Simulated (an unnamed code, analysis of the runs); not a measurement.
# Conductance against twist: 4,4'-biphenylene with amine ends, rings twisted by 0 degrees, between Au (111) faces with adatoms, and onwards, part 3 of 3

Wanted: G at twists from flat to perpendicular.

unnamed code; DFT PBE, plane waves, PAW; transmission of a junction between electrodes.

So far, conductance of the junction (G₀): step 2 (the open system, twist 0 degree) 0.0129; step 4 (twist 20 degree) 0.0118; step 6 (another cell, twist 40 degree) 0.00851; step 8 (another cell, twist 60 degree) 0.00423; step 10 (another cell, twist 75 degree) 0.00137.

## Step 12: The open system, twist 90 degree

This step: DFT PBE, plane waves, PAW; transmission of a junction between electrodes (unnamed code).

One ring is turned to 90°, with its anchor, and the junction is built anew at the same bond lengths.

The cell differs from the one that the last finished run ended in (c 32.520 → 32.401 Å).

input.yaml reads:

```yaml
crystal:
  lattice:
    - [8.8246926292, 0.0, 0.0]
    - [4.4123463146, 7.6424079975, 0.0]
    - [0.0, 0.0, 32.4009980003]
  atoms:
    - { symbol: Au, position: [0.722222222, 0.722222222, 0.0] }
    - { symbol: Au, position: [0.722222222, 0.055555556, 0.0] }
    - { symbol: Au, position: [0.722222222, 0.388888889, 0.0] }
    - { symbol: Au, position: [0.055555556, 0.722222222, 0.0] }
    - { symbol: Au, position: [0.055555556, 0.055555556, 0.0] }
    - { symbol: Au, position: [0.055555556, 0.388888889, 0.0] }
    - { symbol: Au, position: [0.388888889, 0.722222222, 0.0] }
    - { symbol: Au, position: [0.388888889, 0.055555556, 0.0] }
    - { symbol: Au, position: [0.388888889, 0.388888889, 0.0] }
    - { symbol: Au, position: [0.833333333, 0.833333333, 0.07412664] }
    - { symbol: Au, position: [0.833333333, 0.166666667, 0.07412664] }
    - { symbol: Au, position: [0.833333333, 0.5, 0.07412664] }
    - { symbol: Au, position: [0.166666667, 0.833333333, 0.07412664] }
    - { symbol: Au, position: [0.166666667, 0.166666667, 0.07412664] }
    - { symbol: Au, position: [0.166666667, 0.5, 0.07412664] }
    - { symbol: Au, position: [0.5, 0.833333333, 0.07412664] }
    - { symbol: Au, position: [0.5, 0.166666667, 0.07412664] }
    - { symbol: Au, position: [0.5, 0.5, 0.07412664] }
    - { symbol: Au, position: [0.944444444, 0.944444444, 0.14825328] }
    - { symbol: Au, position: [0.944444444, 0.277777778, 0.14825328] }
    - { symbol: Au, position: [0.944444444, 0.611111111, 0.14825328] }
    - { symbol: Au, position: [0.277777778, 0.944444444, 0.14825328] }
    - { symbol: Au, position: [0.277777778, 0.277777778, 0.14825328] }
    - { symbol: Au, position: [0.277777778, 0.611111111, 0.14825328] }
    - { symbol: Au, position: [0.611111111, 0.944444444, 0.14825328] }
    - { symbol: Au, position: [0.611111111, 0.277777778, 0.14825328] }
    - { symbol: Au, position: [0.611111111, 0.611111111, 0.14825328] }
    - { symbol: Au, position: [0.055555556, 0.055555556, 0.222379921] }
    - { symbol: Au, position: [0.055555556, 0.388888889, 0.222379921] }
    - { symbol: Au, position: [0.055555556, 0.722222222, 0.222379921] }
[... 7 lines left out ...]
    - { symbol: "N", position: [0.229142201, 0.63855891, 0.315621303] }
    - { symbol: C, position: [0.249331464, 0.66161667, 0.357582255] }
    - { symbol: C, position: [0.264078413, 0.804135547, 0.370793012] }
    - { symbol: C, position: [0.299562746, 0.820191205, 0.412176097] }
    - { symbol: C, position: [0.327037792, 0.690901457, 0.441194262] }
    - { symbol: C, position: [0.319853506, 0.544196072, 0.427202879] }
    - { symbol: C, position: [0.284153231, 0.528708038, 0.385802124] }
    - { symbol: C, position: [0.364594074, 0.707665474, 0.484679018] }
    - { symbol: C, position: [0.536826204, 0.641046012, 0.498670414] }
    - { symbol: C, position: [0.572011788, 0.6571991, 0.540071175] }
    - { symbol: C, position: [0.436088286, 0.744978963, 0.568291044] }
    - { symbol: C, position: [0.26499135, 0.804542782, 0.555080288] }
    - { symbol: C, position: [0.229258078, 0.788809035, 0.513697187] }
    - { symbol: "N", position: [0.472432689, 0.747156231, 0.61025201] }
    - { symbol: H, position: [0.179638308, 0.55851223, 0.310105737] }
    - { symbol: H, position: [0.165518049, 0.752253358, 0.299534259] }
    - { symbol: H, position: [0.248265082, 0.904570049, 0.348985109] }
    - { symbol: H, position: [0.308924336, 0.933725566, 0.421454971] }
    - { symbol: H, position: [0.342170985, 0.439880303, 0.448560752] }
    - { symbol: H, position: [0.283391457, 0.411424843, 0.375923964] }
    - { symbol: H, position: [0.645947512, 0.5754769, 0.477312541] }
    - { symbol: H, position: [0.70727822, 0.600634265, 0.549949374] }
    - { symbol: H, position: [0.157169206, 0.863907443, 0.576888181] }
    - { symbol: H, position: [0.094118791, 0.837842581, 0.504418305] }
    - { symbol: H, position: [0.588588613, 0.741055089, 0.615767542] }
    - { symbol: H, position: [0.372624067, 0.84469892, 0.626339079] }
[... 29 lines left out ...]
    - { symbol: Au, position: [0.611111111, 0.944444444, 0.92587336] }
    - { symbol: Au, position: [0.611111111, 0.277777778, 0.92587336] }
    - { symbol: Au, position: [0.944444444, 0.611111111, 0.92587336] }
    - { symbol: Au, position: [0.944444444, 0.944444444, 0.92587336] }
    - { symbol: Au, position: [0.944444444, 0.277777778, 0.92587336] }
    - { symbol: Au, position: [0.277777778, 0.611111111, 0.92587336] }
    - { symbol: Au, position: [0.277777778, 0.944444444, 0.92587336] }
    - { symbol: Au, position: [0.277777778, 0.277777778, 0.92587336] }
kpoints:
  mp_grid: { grid: [4, 4, 1] }
scf:
  occupations: { method: fermi_dirac, width: 0.1 }
hamiltonian:
  xc: pbe
output:
  transmission: { leads: [[91, 0]], e_range: [-0.7, 0.7], de: 0.035, kmesh: [4, 4] }
  dos: { projected: true, e_range: [-5, 4] }
  write_potential: true
  write_density: true
  volumetric_format: npy
```

The run is started by

```console
$ dft run input.yaml --threads 16 --pin off --max-ram 61440MiB --backend cuda --events-out ev --progress --plain --runs-dir out --max-vram 78GiB
```

Wall time 8.9 min (1 × NVIDIA GB200 with 16 threads of Arm Neoverse V2, shared host); peak memory 19 GiB.

The conductance is 4.9e-5 G₀. The conductance is 0.036 times that of the last run that gave one. The lead's Hamiltonian steps by 24.7 meV, which the program lets pass, though it counts in the error estimate. The largest term of the program's error estimate is over 1000 %, from band edges of the leads and from resonances.

## Step 13: The series together

Times are for 1 × NVIDIA GB200 with 16 threads of Arm Neoverse V2, shared host. The runs compared:

| no. | twist (degree) | transmission at the energy nearest the Fermi level, one spin | step of the lead's Hamiltonian (meV) | conductance of the junction (S/m²) | conductance of the junction (G₀) | added resistance times area (Ω um²) | time | memory (GiB) |
| --- | --- | --- | --- | --- | --- | --- | --- | --- |
| 1 | 0 | 0.01282 | 30.9 | 1.48e12 | 0.01290 | 0.6735 | 3.4 min | 18 |
| 2 | 20 | 0.01171 | 29.4 | 1.35e12 | 0.01179 | 0.7374 | 8 min | 19 |
| 3 | 40 | 0.008448 | 26.9 | 9.77e11 | 0.008506 | 1.022 | 3.6 min | 18 |
| 4 | 60 | 0.004192 | 24.1 | 4.86e11 | 0.004227 | 2.058 | 4 min | 18 |
| 5 | 75 | 0.001356 | 22.7 | 1.57e11 | 0.001367 | 6.367 | 8.9 min | 18 |
| 6 | 90 | 4.85e-5 | 24.7 | 5.60e9 | 4.87e-5 | 178.7 | 8.9 min | 19 |

The runs together. Transmission against energy, zero at the Fermi level:

| energy (eV) | 0 | 20 | 40 | 60 | 75 | 90 |
| --- | --- | --- | --- | --- | --- | --- |
| -0.700 | 0.0987 | 0.0933 | 0.0725 | 0.0401 | 0.0140 | 1.1e-4 |
| -0.630 | 0.0766 | 0.0725 | 0.0567 | 0.0312 | 0.0109 | 1.0e-4 |
| -0.560 | 0.0637 | 0.0611 | 0.0490 | 0.0276 | 0.00964 | 1.3e-4 |
| -0.490 | 0.0454 | 0.0429 | 0.0331 | 0.0177 | 0.00607 | 9.7e-5 |
| -0.420 | 0.0321 | 0.0298 | 0.0222 | 0.0117 | 0.00397 | 6.8e-5 |
| -0.350 | 0.0253 | 0.0234 | 0.0174 | 0.00906 | 0.00305 | 5.8e-5 |
| -0.280 | 0.0215 | 0.0198 | 0.0146 | 0.00757 | 0.00252 | 5.4e-5 |
| -0.210 | 0.0186 | 0.0171 | 0.0126 | 0.00646 | 0.00214 | 5.2e-5 |
| -0.140 | 0.0163 | 0.0150 | 0.0110 | 0.00557 | 0.00183 | 5.0e-5 |
| -0.070 | 0.0144 | 0.0132 | 0.00960 | 0.00482 | 0.00157 | 4.9e-5 |
| 0.000 | 0.0128 | 0.0117 | 0.00845 | 0.00419 | 0.00136 | 4.8e-5 |
| 0.070 | 0.0116 | 0.0106 | 0.00756 | 0.00370 | 0.00119 | 4.9e-5 |
| 0.140 | 0.0107 | 0.00972 | 0.00688 | 0.00333 | 0.00106 | 5.1e-5 |
| 0.210 | 0.0116 | 0.0105 | 0.00733 | 0.00347 | 0.00112 | 6.9e-5 |
| 0.280 | 0.00615 | 0.00545 | 0.00370 | 0.00173 | 5.4e-4 | 3.6e-5 |
| 0.350 | 0.00528 | 0.00469 | 0.00318 | 0.00148 | 4.6e-4 | 3.1e-5 |
| 0.420 | 0.00484 | 0.00427 | 0.00288 | 0.00132 | 4.0e-4 | 3.0e-5 |
| 0.490 | 0.00455 | 0.00400 | 0.00266 | 0.00120 | 3.6e-4 | 3.1e-5 |
| 0.560 | 0.00436 | 0.00381 | 0.00249 | 0.00111 | 3.3e-4 | 3.1e-5 |
| 0.630 | 0.00428 | 0.00370 | 0.00238 | 0.00104 | 3.1e-4 | 3.2e-5 |
| 0.700 | 0.00426 | 0.00365 | 0.00231 | 9.9e-4 | 3.0e-4 | 3.4e-5 |

## Step 14: Landauer integrals

This step: Landauer integrals over the computed T(E), interpolated linearly between its energies (analysis of the runs above).

T(E) held rigid; rough near sharp steps of T(E). Table of conductance at 300 K by shift of the leads' level:

| shift of the leads' level (eV) | conductance at 300 K (G₀) |
| --- | --- |
| -0.350 | 6.0e-5 |
| -0.300 | 5.6e-5 |
| -0.250 | 5.3e-5 |
| -0.200 | 5.2e-5 |
| -0.150 | 5.1e-5 |
| -0.100 | 5.0e-5 |
| -0.050 | 4.9e-5 |
| 0.000 | 4.9e-5 |
| 0.050 | 4.9e-5 |
| 0.100 | 5.0e-5 |
| 0.150 | 5.3e-5 |
| 0.200 | 5.4e-5 |
| 0.250 | 4.6e-5 |
| 0.300 | 3.6e-5 |
| 0.350 | 3.2e-5 |

The thermopower is 0.0540 μV/K. The Lorenz ratio is 1.02, where the Wiedemann-Franz law gives 1. These values rest on a semilocal level alignment and on the mesh across the current. Moving the level by up to 0.1 eV either way gives -4.9 to 2.3 μV/K.

## Step 15: The trend

This step: linear fit against the squared cosine of the twist (analysis of the runs above).

A straight line in cos²θ tests the law expected of π overlap.

Table of conductance at 300 K, interpolated from T(E) by cos^2 of the twist angle:

| cos^2 of the twist angle | conductance at 300 K, interpolated from T(E) (G₀) |
| --- | --- |
| 0.000 | 4.9e-5 |
| 0.067 | 0.00137 |
| 0.250 | 0.00422 |
| 0.587 | 0.00851 |
| 0.883 | 0.0118 |
| 1.000 | 0.0129 |

Least-squares line through the conductance at 300 K, interpolated from T(E) (values against cos^2 of the twist angle). The fit:

| slope | intercept | r.m.s. residual | points |
| --- | --- | --- | --- |
| 0.01274 | 5.60e-4 | 3.80e-4 | 6 |

## Step 16: Outcome

```json
{
 "conductance, twist 0°": "0.0129 G₀",
 "thermopower, twist 0°": "11.4 μV/K",
 "conductance, twist 20°": "0.0118 G₀ (one error term of 66 %, so a rough value at best)",
 "thermopower, twist 20°": "11.7 μV/K (rough, as the conductance is)",
 "conductance, twist 40°": "0.00851 G₀ (one error term of 188 %, so a rough value at best)",
 "thermopower, twist 40°": "12.6 μV/K (rough, as the conductance is)",
 "conductance, twist 60°": "0.00423 G₀",
 "thermopower, twist 60°": "13.9 μV/K",
 "conductance, twist 75°": "0.00137 G₀ (one error term of 83 %, so a rough value at best)",
 "thermopower, twist 75°": "14.7 μV/K (rough, as the conductance is)",
 "conductance, twist 90°": "4.9e-5 G₀ (one error term of 1951 %, so a rough value at best)",
 "thermopower, twist 90°": "0.0540 μV/K (rough, as the conductance is)"
}
```

What this shows: From the flat to the most twisted form the conductance changes by a factor of 265. Scaled from the flat form, cos²θ would give 0.0076 at 40° (computed 0.0085), 0.0032 at 60° (computed 0.0042) and 8.6e-4 at 75° (computed 0.0014). The conductance falls at every step of the twist, as where the overlap of the rings' π orbitals carries the current. The geometries were built with one ring and its anchor turned and were not relaxed; the cell's length changes from 32.85 to 32.40 Å as the molecule tilts, which mixes into the trend. Semilocal functionals put a molecule's frontier levels too near the Fermi level, so conductances off resonance usually come out too high. The mesh of 4 × 4 points across the current is coarse: where the lead's channel count steps, T(E) can show bumps that belong to the mesh. Transport is coherent and elastic here: the atoms are frozen, so scattering by vibrations plays no part. Spin-orbit coupling is left out, which matters for the bands of heavy atoms. In 3 runs the program finds the step of the lead's Hamiltonian too large, so longer leads may change the transmission. One term of the program's error estimate for a conductance, of a junction or of the perfect wire, exceeds 1000 % in this session.

[Logs are printed without paths, hosts, clocks, repeated set-up lines and the standing remarks that a program may print on its own settings, such as how far it seeks lower states.]

[Hosts, paths, dates, database ids (printed as entryN), source tags and the programs' standing remarks are cut or masked in the printed files.]
